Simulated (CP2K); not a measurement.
## Inner-shell spectrum of fluoroacetonitrile

Where do the core excitations of fluoroacetonitrile lie (C K and N K edges), and which settings decide that?

Main program and level: CP2K 2026.2; linear-response TDDFT with core-valence separation, all-electron GAPW.

This is a report of a sequence of runs, with most program output left out.

### 1. Starting point

Bond lengths: N1–C2 1.162 Å, C2–C3 1.464 Å, C3–F4 1.362 Å, C3–H5 1.093 Å, C3–H6 1.093 Å. Angles: N1–C2–C3 178.5°, C2–C3–F4 109.6°, C2–C3–H5 111.4°, C2–C3–H6 111.4°, F4–C3–H5 107.8°, F4–C3–H6 107.8°, H5–C3–H6 108.8°.

### 2. Geometry

The start structure is a rough guess, built from the bonding pattern.

The input, run.inp:

```
&GLOBAL
  PROJECT mol
  RUN_TYPE GEO_OPT
  PRINT_LEVEL LOW
  PREFERRED_DIAG_LIBRARY SCALAPACK
&END GLOBAL
&MOTION
  &GEO_OPT
    OPTIMIZER BFGS
    MAX_ITER 60
    MAX_FORCE 6.0E-4
    MAX_DR 6.0E-3
    RMS_DR 3.0E-3
  &END GEO_OPT
&END MOTION
&FORCE_EVAL
  &DFT
    BASIS_SET_FILE_NAME BASIS_MOLOPT_UZH
    POTENTIAL_FILE_NAME POTENTIAL_UZH
    CHARGE 0
    &MGRID
      CUTOFF 320
      REL_CUTOFF 40
    &END MGRID
    &SCF
      EPS_SCF 1.0E-6
      MAX_SCF 60
    &END SCF
    &XC
      &XC_FUNCTIONAL PBE
      &END XC_FUNCTIONAL
    &END XC
  &END DFT
  &SUBSYS
    &CELL
      ABC 11 11 11
      PERIODIC XYZ
    &END CELL
    &TOPOLOGY
      &CENTER_COORDINATES
      &END CENTER_COORDINATES
    &END TOPOLOGY
    &COORD
      N     2.151600    0.101200   -0.006300
      C     0.991500    0.037100   -0.001800
      C    -0.467700   -0.081200    0.008300
      F    -1.026900    1.152700   -0.136900
      H    -0.826500   -0.502000    0.951300
      H    -0.822000   -0.707700   -0.814600
    &END COORD
    &KIND N
      BASIS_SET TZV2P-MOLOPT-PBE-GTH-q5
      POTENTIAL GTH-PBE-q5
    &END KIND
    &KIND C
      BASIS_SET TZV2P-MOLOPT-PBE-GTH-q4
      POTENTIAL GTH-PBE-q4
    &END KIND
    &KIND F
      BASIS_SET TZV2P-MOLOPT-PBE-GTH-q7
      POTENTIAL GTH-PBE-q7
    &END KIND
    &KIND H
      BASIS_SET TZV2P-MOLOPT-PBE-GTH-q1
      POTENTIAL GTH-PBE-q1
    &END KIND
  &END SUBSYS
&END FORCE_EVAL
```

Launch:

```console
OMP_NUM_THREADS=2 cp2k.psmp -i run.inp -o run.out
```

Run time: 2 min. Hardware: 2 threads of Arm Neoverse V1, shared host; peak memory 0.74 GiB.

The optimisation converged. Bond lengths (Å): N1–C2 1.163, C2–C3 1.463, C3–F4 1.402, C–H 1.100.

### 3. C K edge, PBEh(45%), aug-cc-pVTZ

One atom of each bonding pattern is excited: C2 (bonded to C and N) and C3 (bonded to C, F and 2 H).

The input, run.inp:

```
&GLOBAL
  PROJECT mol
  RUN_TYPE ENERGY
  PRINT_LEVEL LOW
  PREFERRED_DIAG_LIBRARY SCALAPACK
&END GLOBAL
&FORCE_EVAL
  &DFT
    BASIS_SET_FILE_NAME EMSL_BASIS_SETS
    POTENTIAL_FILE_NAME POTENTIAL
    AUTO_BASIS RI_XAS MEDIUM
    CHARGE 0
    &MGRID
      CUTOFF 300
      REL_CUTOFF 50
      NGRIDS 5
    &END MGRID
    &QS
      METHOD GAPW
    &END QS
    &POISSON
      PERIODIC NONE
      PSOLVER WAVELET
    &END POISSON
    &SCF
      SCF_GUESS ATOMIC
      EPS_SCF 1.0E-07
      MAX_SCF 60
    &END SCF
    &XC
      &XC_FUNCTIONAL
        &HYB_GGA_XC_PBEH
          _BETA 0.45
        &END HYB_GGA_XC_PBEH
      &END XC_FUNCTIONAL
      &HF
        FRACTION 0.45
        &MEMORY
          MAX_MEMORY 4800
        &END MEMORY
      &END HF
    &END XC
    &XAS_TDP
      &DONOR_STATES
        DEFINE_EXCITED BY_INDEX
        ATOM_LIST 2 3
        STATE_TYPES 1s 1s
        N_SEARCH 4
        LOCALIZE
      &END DONOR_STATES
      TAMM_DANCOFF T
      N_EXCITED 30
      GRID C 150 200
      &KERNEL
        RI_REGION 3
        &XC_FUNCTIONAL
          &HYB_GGA_XC_PBEH
            _BETA 0.45
          &END HYB_GGA_XC_PBEH
        &END XC_FUNCTIONAL
        &EXACT_EXCHANGE
          FRACTION 0.45
        &END EXACT_EXCHANGE
      &END KERNEL
    &END XAS_TDP
    &LOCALIZE
    &END LOCALIZE
  &END DFT
  &SUBSYS
    &CELL
      ABC 12 12 12
      PERIODIC NONE
    &END CELL
    &TOPOLOGY
      &CENTER_COORDINATES
      &END CENTER_COORDINATES
    &END TOPOLOGY
    &COORD
      N     2.148267    0.116848   -0.008736
      C     0.989458    0.019353   -0.002993
      C    -0.470110   -0.086536    0.008563
      F    -1.038759    1.185351   -0.147835
      H    -0.813830   -0.505876    0.966119
      H    -0.815026   -0.729140   -0.815119
    &END COORD
    &KIND N
      BASIS_SET aug-cc-pVTZ
      POTENTIAL ALL
    &END KIND
    &KIND C
      BASIS_SET aug-cc-pVTZ
      POTENTIAL ALL
    &END KIND
    &KIND F
      BASIS_SET aug-cc-pVTZ
      POTENTIAL ALL
    &END KIND
    &KIND H
      BASIS_SET aug-cc-pVTZ
      POTENTIAL ALL
    &END KIND
  &END SUBSYS
&END FORCE_EVAL
```

Elapsed: 92 s, on 2 threads; peak memory 2.9 GiB; 2.7 min of CPU time.

230 basis functions. The leading line of an atom is its first one with 35 % of the strongest within 2.5 eV of its lowest line over the strength cut. The first lines with a strength over 0.0015, states within 0.01 eV together:

```tsv
atom	energy (eV)	states	strength, one atom
C2 (bonded to C and N)	281.67	1	0.0459
	282.13	1	0.0581
	286.36	1	0.0135
	287.22	1	0.0074
	287.75	1	0.0046
	288.43	1	0.0026
	288.82	1	0.0070
C3 (bonded to C, F and 2 H)	284.65	1	0.0409
	286.78	1	0.0139
	287.00	1	0.0033
	288.13	1	0.0188
	288.36	1	0.0474
	288.95	1	0.0061
	289.73	1	0.0253
```

On this uncorrected scale the thresholds (GW2X ionisation energy less its shift, from the run below) lie at C2 287.5 and C3 289.8 eV; lines above them are discretised continuum.

Broadened with Gaussians of full width 0.5 eV, alike atoms added (oscillator strength per eV; rows of zeros left out):

```tsv
E (eV)	sum	C2	C3
281.00	0.001	0.001	0.000
281.25	0.012	0.012	0.000
281.50	0.064	0.064	0.000
281.75	0.102	0.102	0.000
282.00	0.116	0.116	0.000
282.25	0.095	0.095	0.000
282.50	0.024	0.024	0.000
282.75	0.002	0.002	0.000
284.00	0.001	0.000	0.001
284.25	0.013	0.000	0.013
284.50	0.059	0.000	0.059
284.75	0.070	0.001	0.069
285.00	0.023	0.002	0.020
285.25	0.003	0.001	0.002
286.00	0.006	0.006	0.000
286.25	0.024	0.023	0.001
286.50	0.033	0.021	0.012
286.75	0.036	0.008	0.029
287.00	0.030	0.009	0.021
287.25	0.020	0.014	0.005
287.50	0.011	0.010	0.001
287.75	0.018	0.010	0.009
288.00	0.056	0.006	0.051
288.25	0.112	0.005	0.107
288.50	0.090	0.009	0.081
288.75	0.041	0.015	0.026
289.00	0.027	0.012	0.014
289.25	0.017	0.007	0.010
289.50	0.037	0.006	0.032
289.75	0.078	0.004	0.074
290.00	0.070	0.004	0.066
290.25	0.036	0.006	0.030
290.50	0.027	0.005	0.022
290.75	0.019	0.001	0.017
291.00	0.018	0.004	0.014
291.25	0.028	0.017	0.011
291.50	0.023	0.020	0.003
291.75	0.009	0.009	0.000
292.00	0.005	0.005	0.000
292.25	0.007	0.005	0.002
292.50	0.018	0.011	0.008
292.75	0.022	0.013	0.009
293.00	0.016	0.009	0.007
293.25	0.027	0.008	0.020
293.50	0.038	0.004	0.034
293.75	0.020	0.001	0.019
294.00	0.012	0.005	0.007
294.25	0.023	0.012	0.011
```

### 4. GW2X correction, C K edge

Changed: GW2X switched on. The orbitals of the earlier run with this functional and basis are copied in, so most of the SCF is skipped.

Changes to run.inp since step 3:

```diff
@@ -25,3 +25,3 @@
     &SCF
-      SCF_GUESS ATOMIC
+      SCF_GUESS RESTART
       EPS_SCF 1.0E-07
@@ -64,2 +64,4 @@
       &END KERNEL
+      &GW2X
+      &END GW2X
     &END XAS_TDP
```

It took 44 s on 2 threads; peak memory 3.3 GiB.

The closing ENERGY line (-230.835 Ha) differs from the SCF total energy (-231.811 Ha); it is printed after the GW2X step and isn't used here.

Against PBEh(45%) in aug-cc-pVTZ, the leading lines move by +5.35 eV (C2, to 287.02) and +5.63 eV (C3, to 290.28).

```tsv
atom	GW2X shift (eV)	core ionisation energy (eV)	leading line (eV)	term value (eV)
C2	5.35	292.87	287.02	5.85
C3	5.63	295.38	290.28	5.10
```

### 5. N K edge, PBEh(45%), aug-cc-pVTZ

One atom of each bonding pattern is excited: N1 (bonded to C).

Changes to run.inp since step 4:

```diff
@@ -45,4 +45,4 @@
         DEFINE_EXCITED BY_INDEX
-        ATOM_LIST 2 3
-        STATE_TYPES 1s 1s
+        ATOM_LIST 1
+        STATE_TYPES 1s
         N_SEARCH 4
@@ -52,3 +52,3 @@
       N_EXCITED 30
-      GRID C 150 200
+      GRID N 150 200
       &KERNEL
@@ -64,4 +64,2 @@
       &END KERNEL
-      &GW2X
-      &END GW2X
     &END XAS_TDP
```

It took 33 s on 2 threads; peak memory 2.8 GiB; 58 s of CPU time.

230 basis functions. The leading line of an atom is its first one with 35 % of the strongest within 2.5 eV of its lowest line over the strength cut. The first lines with a strength over 0.0015, states within 0.01 eV together:

```tsv
atom	energy (eV)	states	strength, one atom
N1 (bonded to C)	394.74	1	0.0575
	395.48	1	0.0568
	401.24	1	0.0070
	401.36	1	0.0019
	401.57	1	0.0036
	402.32	2	0.0017
	403.02	1	0.0030
```

On this uncorrected scale the thresholds (GW2X ionisation energy less its shift, from the run below) lie at N1 401.0 eV; lines above them are discretised continuum.

Broadened with Gaussians of full width 0.5 eV, alike atoms added (oscillator strength per eV; rows of zeros left out):

```tsv
E (eV)	sum
394.25	0.008
394.50	0.058
394.75	0.108
395.00	0.059
395.25	0.064
395.50	0.106
395.75	0.049
396.00	0.006
398.75	0.001
399.00	0.002
399.25	0.001
400.00	0.002
400.25	0.003
400.50	0.002
400.75	0.002
401.00	0.009
401.25	0.020
401.50	0.017
401.75	0.007
402.00	0.002
402.25	0.003
402.50	0.003
402.75	0.003
403.00	0.008
403.25	0.015
403.50	0.021
403.75	0.017
404.00	0.014
404.25	0.005
405.00	0.002
405.25	0.010
405.50	0.016
405.75	0.008
406.00	0.003
406.25	0.004
406.50	0.003
406.75	0.002
407.00	0.001
407.25	0.001
407.50	0.003
407.75	0.009
```

### 6. GW2X correction, N K edge

Changed: GW2X switched on. The orbitals of the earlier run with this functional and basis are copied in, so most of the SCF is skipped.

Changes to run.inp since step 5:

```diff
@@ -64,2 +64,4 @@
       &END KERNEL
+      &GW2X
+      &END GW2X
     &END XAS_TDP
```

The job ended after 36 s (2 threads; peak memory 3.1 GiB).

The closing ENERGY line (-230.835 Ha) differs from the SCF total energy (-231.811 Ha); it is printed after the GW2X step and isn't used here.

Against PBEh(45%) in aug-cc-pVTZ, the leading line moves by +3.83 eV, to 398.57 eV.

```tsv
atom	GW2X shift (eV)	core ionisation energy (eV)	leading line (eV)	term value (eV)
N1	3.83	404.88	398.57	6.31
```

### 7. Another functional, C K edge

Changed: functional from PBEh(45%) to BHandHLYP.

Changes to run.inp since step 3:

```diff
@@ -31,8 +31,7 @@
       &XC_FUNCTIONAL
-        &HYB_GGA_XC_PBEH
-          _BETA 0.45
-        &END HYB_GGA_XC_PBEH
+        &HYB_GGA_XC_BHANDHLYP
+        &END HYB_GGA_XC_BHANDHLYP
       &END XC_FUNCTIONAL
       &HF
-        FRACTION 0.45
+        FRACTION 0.5
         &MEMORY
@@ -56,8 +55,7 @@
         &XC_FUNCTIONAL
-          &HYB_GGA_XC_PBEH
-            _BETA 0.45
-          &END HYB_GGA_XC_PBEH
+          &HYB_GGA_XC_BHANDHLYP
+          &END HYB_GGA_XC_BHANDHLYP
         &END XC_FUNCTIONAL
         &EXACT_EXCHANGE
-          FRACTION 0.45
+          FRACTION 0.5
         &END EXACT_EXCHANGE
```

It took 94 s on 2 threads; peak memory 2.9 GiB; 2.8 min of CPU time.

Against PBEh(45%) in aug-cc-pVTZ, the leading lines move by +1.97 eV (C2, to 283.64) and +2.06 eV (C3, to 286.71); the strength of C2's goes from 0.0459 to 0.0504. The next line of C2 over the strength cut lies 0.39 eV higher, against 0.46.

### 8. Another functional, N K edge

Changed: functional from PBEh(45%) to PBE.

Changes to run.inp since step 5:

```diff
@@ -25,3 +25,3 @@
     &SCF
-      SCF_GUESS RESTART
+      SCF_GUESS ATOMIC
       EPS_SCF 1.0E-07
@@ -31,12 +31,5 @@
       &XC_FUNCTIONAL
-        &HYB_GGA_XC_PBEH
-          _BETA 0.45
-        &END HYB_GGA_XC_PBEH
+        &PBE
+        &END PBE
       &END XC_FUNCTIONAL
-      &HF
-        FRACTION 0.45
-        &MEMORY
-          MAX_MEMORY 4800
-        &END MEMORY
-      &END HF
     &END XC
@@ -56,9 +49,5 @@
         &XC_FUNCTIONAL
-          &HYB_GGA_XC_PBEH
-            _BETA 0.45
-          &END HYB_GGA_XC_PBEH
+          &PBE
+          &END PBE
         &END XC_FUNCTIONAL
-        &EXACT_EXCHANGE
-          FRACTION 0.45
-        &END EXACT_EXCHANGE
       &END KERNEL
```

Run time: 96 s. Hardware: 2 threads; peak memory 1.1 GiB; 2.5 min of CPU time.

For N1 the rule picks another line of the list in the two runs, so no shift is given.

### 9. Another basis, C K edge

Changed: basis from aug-cc-pVTZ to aug-pc-1.

Changes to run.inp since step 3:

```diff
@@ -86,3 +86,3 @@
     &KIND N
-      BASIS_SET aug-cc-pVTZ
+      BASIS_SET aug-pc-1
       POTENTIAL ALL
@@ -90,3 +90,3 @@
     &KIND C
-      BASIS_SET aug-cc-pVTZ
+      BASIS_SET aug-pc-1
       POTENTIAL ALL
@@ -94,3 +94,3 @@
     &KIND F
-      BASIS_SET aug-cc-pVTZ
+      BASIS_SET aug-pc-1
       POTENTIAL ALL
@@ -98,3 +98,3 @@
     &KIND H
-      BASIS_SET aug-cc-pVTZ
+      BASIS_SET aug-pc-1
       POTENTIAL ALL
```

Wall time 45 s (2 threads); peak memory 1.2 GiB; 75 s of CPU time.

Against PBEh(45%) in aug-cc-pVTZ, the leading lines move by +0.09 eV (C2, to 281.76) and +0.01 eV (C3, to 284.66).

```tsv
atom	energy (eV)	states	strength, one atom
C2 (bonded to C and N)	281.76	1	0.0474
	282.22	1	0.0600
	286.35	1	0.0135
	287.26	1	0.0069
C3 (bonded to C, F and 2 H)	284.66	1	0.0425
	286.86	1	0.0149
	287.00	1	0.0031
	288.14	1	0.0178
```

### 10. Another basis, N K edge

Changed: basis from aug-cc-pVTZ to pc-2.

Changes to run.inp since step 5:

```diff
@@ -25,3 +25,3 @@
     &SCF
-      SCF_GUESS RESTART
+      SCF_GUESS ATOMIC
       EPS_SCF 1.0E-07
@@ -86,3 +86,3 @@
     &KIND N
-      BASIS_SET aug-cc-pVTZ
+      BASIS_SET pc-2
       POTENTIAL ALL
@@ -90,3 +90,3 @@
     &KIND C
-      BASIS_SET aug-cc-pVTZ
+      BASIS_SET pc-2
       POTENTIAL ALL
@@ -94,3 +94,3 @@
     &KIND F
-      BASIS_SET aug-cc-pVTZ
+      BASIS_SET pc-2
       POTENTIAL ALL
@@ -98,3 +98,3 @@
     &KIND H
-      BASIS_SET aug-cc-pVTZ
+      BASIS_SET pc-2
       POTENTIAL ALL
```

Elapsed: 44 s, on 2 threads; peak memory 1.4 GiB; 71 s of CPU time.

Against PBEh(45%) in aug-cc-pVTZ, the leading line moves by -0.01 eV, to 394.73 eV.

```tsv
atom	energy (eV)	states	strength, one atom
N1 (bonded to C)	394.73	1	0.0583
	395.47	1	0.0578
	399.46	1	0.0023
	402.12	1	0.0026
```

### 11. Another basis, C K edge

Changed: basis from aug-cc-pVTZ to aug-cc-pVDZ.

Changes to run.inp since step 3:

```diff
@@ -86,3 +86,3 @@
     &KIND N
-      BASIS_SET aug-cc-pVTZ
+      BASIS_SET aug-cc-pVDZ
       POTENTIAL ALL
@@ -90,3 +90,3 @@
     &KIND C
-      BASIS_SET aug-cc-pVTZ
+      BASIS_SET aug-cc-pVDZ
       POTENTIAL ALL
@@ -94,3 +94,3 @@
     &KIND F
-      BASIS_SET aug-cc-pVTZ
+      BASIS_SET aug-cc-pVDZ
       POTENTIAL ALL
@@ -98,3 +98,3 @@
     &KIND H
-      BASIS_SET aug-cc-pVTZ
+      BASIS_SET aug-cc-pVDZ
       POTENTIAL ALL
```

Elapsed: 45 s, on 2 threads; peak memory 1.2 GiB.

Against PBEh(45%) in aug-cc-pVTZ, the leading lines move by +0.40 eV (C2, to 282.07) and +0.28 eV (C3, to 284.93).

```tsv
atom	energy (eV)	states	strength, one atom
C2 (bonded to C and N)	282.07	1	0.0448
	282.53	1	0.0567
	286.75	1	0.0143
	287.67	1	0.0076
C3 (bonded to C, F and 2 H)	284.93	1	0.0405
	287.07	1	0.0138
	287.26	1	0.0032
	288.40	1	0.0178
```

### 12. The C K edge level by level

```tsv
level	exact exchange (%)	C2 (eV)	C3 (eV)
PBEh(45%)	45	281.67	284.65
BHandHLYP	50	283.64	286.71
PBEh(45%) + GW2X	45	287.02	290.28
```

Leading lines.

### 13. The N K edge level by level

```tsv
level	exact exchange (%)	N1 (eV)
PBE	0	379.62*
PBEh(45%)	45	394.74
PBEh(45%) + GW2X	45	398.57
```

Leading lines; a star marks one with a weaker line over the strength cut below it.

### 14. Outcome

```json
{"C 1s ionisation energy, PBEh(45%) + GW2X": "C2 292.87 and C3 295.38 eV", "N 1s ionisation energy, PBEh(45%) + GW2X": "N1 404.88 eV", "C K edge, leading lines, PBEh(45%) + GW2X": "C2 287.02 eV and C3 290.28 eV", "N K edge, leading lines, PBEh(45%) + GW2X": "N1 398.57 eV"}
```

**Reading.** At the C K edge the leading line of C2 moves from 281.7 eV (PBEh(45%)) to 283.6 eV (BHandHLYP); with GW2X it lies at 287.0 eV (PBEh(45%)). At PBEh(45%) + GW2X the leading lines run from C2 (bonded to C and N) to C3 (bonded to C, F and 2 H) over 3.26 eV. Lines are vertical, at one geometry, with no vibrational structure. GW2X ionisation energies and lines can be off by 1 to 2 eV either way, and a good line position may hide errors that cancel. These values hold no scalar relativity, about 0.1 eV for C 1s. Rydberg lines, and the discretised continuum above threshold, depend on the basis and the box.

[Logs are printed without paths, hosts, clocks, repeated set-up lines and the standing remarks that a program may print on its own settings, such as how far it seeks lower states.]

[Hosts, paths, dates, database ids (printed as entryN), source tags and the programs' standing remarks are cut or masked in the printed files.]
